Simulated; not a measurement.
# Simulated STM of Cu(100)-(2x1)-O, hollow site, part 2 of 2

Aim: Tersoff-Hamann images and vacuum spectra of Cu(100)-(2x1)-O, hollow site.

Plane-wave DFT, PBEsol, built-in PAW (the session's first sound run).

So far. Step 2 (Relaxation): The work function of the upper face is 5.67 eV.

### Step 3. Images and spectra (continued)

Band density in the ca plane at fractional y = 0.500, with atoms of Cu and O within 0.2 Å of it.

Ten steps, logarithmic in the rise over the least value, from '0' (0.00 Å⁻³) to '9' (0.25 Å⁻³), each cell a mean:
```
00122333222222222221111110000000000000000000
00123343212222234322111110000000000000000000
00123586311222358632111100000000000000000000
00124697311222369731111100000000000000000000
00123465211222246522111110000000000000000000
00123333222222223322111110000000000000000000
00122333222222222221111110000000000000000000
00112333222222222221001221000000000000000000
00112343211222234321035542100000000000000000
00123586311122378520269874200000000000000000
00123597311122479630269974200000000000000000
00122465211122356420147753100000000000000000
00112333222222223221012332100000000000000000
00112333222222222221111111000000000000000000
```
Columns run along c (16.0 Å, from fractional 0.27 to 0.95 of the cell), rows up along a (5.1 Å). Atoms in or near the plane, at fractional coordinates: Cu at (0.36, 0.25), Cu at (0.36, 0.75), Cu at (0.51, 0.25), Cu at (0.52, 0.75), O at (0.62, 0.25).

Band density in the ca plane at fractional y = 0.500, with atoms of Cu and O within 0.2 Å of it.

Ten steps, logarithmic in the rise over the least value, from '0' (0.00 × 1e-1 Å⁻³) to '9' (9.28 × 1e-1 Å⁻³), each cell a mean:
```
00112232111112222211221100000000000000000000
00123454211112234421221100000000000000000000
00123697311112368731111000000000000000000000
00124698411112379831111000000000000000000000
00123475211112356531111100000000000000000000
00122333211112222221221100000000000000000000
00112222111112222111111110000000000000000000
00112232111111222211112221000000000000000000
00122354211112244320135653100000000000000000
00123697311112478631369985200000000000000000
00124698411112489731379985210000000000000000
00123475211112356520257764200000000000000000
00112343211112222210123432100000000000000000
00112222111112222111111111000000000000000000
```
Columns run along c (16.0 Å, from fractional 0.27 to 0.95 of the cell), rows up along a (5.1 Å). Atoms in or near the plane, at fractional coordinates: Cu at (0.36, 0.25), Cu at (0.36, 0.75), Cu at (0.51, 0.25), Cu at (0.52, 0.75), O at (0.62, 0.25).

By hand: a state at energy E under a flat barrier decays with κ = 0.512 √(barrier in eV) Å⁻¹. For the window at +0.05 V the mean barrier is 5.67 − (+0.03) = 5.65 eV, so κ = 1.22 Å⁻¹ for states at the zone centre; the fit gives 1.35 Å⁻¹. It is larger, as for states with momentum along the surface, which decay faster.

Over the biases and setpoints the corrugation runs from 0.068 to 0.86 Å.

### Step 4. Varying the input

A run with a changed input: it repeats the earlier run that gave the images with kpoints.mp_grid.grid from [12, 24, 1] to [3, 6, 1]; its output block differs too.

input.yaml reads:

```yaml
crystal:
  lattice:
    - [5.1053109602, 0.0, 0.0]
    - [0.0, 2.5526554801, 0.0]
    - [0.0, 0.0, 23.3200917081]
  atoms:
    - { symbol: Cu, position: [0.25, 0.5, 0.3644925632] }
    - { symbol: Cu, position: [0.75, 0.5, 0.3644925632] }
    - { symbol: Cu, position: [0.0, 0.0, 0.441893631] }
    - { symbol: Cu, position: [0.5, 0.0, 0.441893631] }
    - { symbol: Cu, position: [0.25, 0.5, 0.5149516003] }
    - { symbol: Cu, position: [0.75, 0.5, 0.5187792917] }
    - { symbol: Cu, position: [-0.0086537476, 0.0, 0.5940166682] }
    - { symbol: Cu, position: [0.5086537476, 0.0, 0.5940166682] }
    - { symbol: O, position: [0.25, 0.5, 0.6230719821] }
kpoints:
  mp_grid: { grid: [3, 6, 1] }
hamiltonian:
  xc: pbesol
scf:
  occupations: { method: fermi_dirac, width: 0.05 }
  convergence: { dr2_threshold: 1.0e-09 }
  n_extra_bands: 20
efield:
  axis: 3
  dipole_correction: true
  ramp_position: 0.97
  ramp_width: 0.06
output:
  band_densities: [{ e_range: [-0.4, 0] }, { e_range: [0, 0.4] }]
  write_potential: true
  write_density: true
  volumetric_format: npy
```

Launch:

```sh
$ dft run input.yaml --threads 4 --pin off --max-ram 6144MiB --backend cpu --events-out ev --progress --plain --runs-dir out
```

The job ended after 7.6 s (4 threads of Intel Xeon at 2.60GHz (Ice Lake), shared host; peak memory 0.96 GiB).

| quantity | this run | earlier run | difference |
| --- | --- | --- | --- |
| work function, upper face (eV) | 5.691 | 5.675 | 0.016 |
| work function, lower face (eV) | 4.596 | 4.616 | -0.020 |
| dipole along the normal (e·Å) | -0.07885 | -0.07624 | -0.0026 |
| decay constant at -0.4 V (Å⁻¹) | 1.340 | 1.326 | 0.014 |
| corrugation at -0.4 V, setpoint from 3.5 Å (Å) | 0.3394 | 0.2850 | 0.054 |
| decay constant at +0.4 V (Å⁻¹) | 1.326 | 1.305 | 0.021 |
| corrugation at +0.4 V, setpoint from 3.5 Å (Å) | 0.2514 | 0.1910 | 0.060 |

What moves beyond 0.01 in its unit (for the dipole 0.5 % and 5e-5 e·Å, for corrugations under 0.1 Å a tenth of their size): dipole along the normal (-0.00261 e·Å), corrugation at +0.4 V, setpoint from 3.5 Å (+0.0604 Å), corrugation at -0.4 V, setpoint from 3.5 Å (+0.0544 Å), decay constant at +0.4 V (+0.0209 Å⁻¹) and work function, lower face (-0.0201 eV), among others.

The change shows in the results, which are not taken further.

### Step 5. A changed input

An input spoilt on purpose, to show how the run answers: it repeats the earlier run that gave the images with scf.n_extra_bands from 20 to 0 and scf.occupations from method: fermi_dirac, width: 0.05 to method: fermi_dirac, width: 0.3, and scf.max_iter set to 60; its output block differs too.

input.yaml, as its differences from that of step 4:

```diff
@@ -16,3 +16,3 @@
 kpoints:
-  mp_grid: { grid: [3, 6, 1] }
+  mp_grid: { grid: [12, 24, 1] }
 hamiltonian:
@@ -20,5 +20,6 @@
 scf:
-  occupations: { method: fermi_dirac, width: 0.05 }
+  occupations: { method: fermi_dirac, width: 0.3 }
   convergence: { dr2_threshold: 1.0e-09 }
-  n_extra_bands: 20
+  n_extra_bands: 0
+  max_iter: 60
 efield:
```

It took 0.1 s on 4 threads; peak memory 0.1 GiB.

The input was rejected at the start.

The program's message: “Error: inconsistent input (scf.n_extra_bands, scf.occupations.method): n_bands = 79 leaves no empty band above the 79 bands per channel that the deck's 158 electrons occupy, and the occupations search …”

The fault put into the input: too few bands.

### Step 6. Summary of results

| Item | Value |
| --- | --- |
| work function | 5.67 eV |
| filled states, sample bias -0.05 V, setpoint the mean density at 3.5 Å | corrugation 0.23 Å, highest over O |
| filled states, sample bias -0.4 V, setpoint the mean density at 3.5 Å | corrugation 0.29 Å, highest over O |
| filled states, sample bias -1.2 V, setpoint the mean density at 3.5 Å | corrugation 0.34 Å, highest over O |
| empty states, sample bias +0.05 V, setpoint the mean density at 3.5 Å | corrugation 0.86 Å, highest over O |
| empty states, sample bias +0.4 V, setpoint the mean density at 3.5 Å | corrugation 0.19 Å, highest over O |
| empty states, sample bias +1.2 V, setpoint the mean density at 3.5 Å | corrugation 0.068 Å, highest over O |

The bright spots lie over O in the filled states and over O in the empty states, with corrugations from 0.068 to 0.86 Å. Between 3 and 5 Å the density falls as exp(−2κz) with κ from 1.27 to 1.37 Å⁻¹, so the current drops by a factor of 13 to 16 per ångström. Windows of 0.1 eV or less hold few states of the mesh, so their images are sensitive to sampling. The Tersoff-Hamann model takes an s-wave tip and leaves out forces between tip and sample. The in-plane cell was held at the value typed in, not relaxed.

[Logs are printed without paths, hosts, clocks, repeated set-up lines and the standing remarks that a program may print on its own settings, such as how far it seeks lower states.]

[Hosts, paths, dates, database ids (printed as entryN), source tags and the programs' standing remarks are cut or masked in the printed files.]
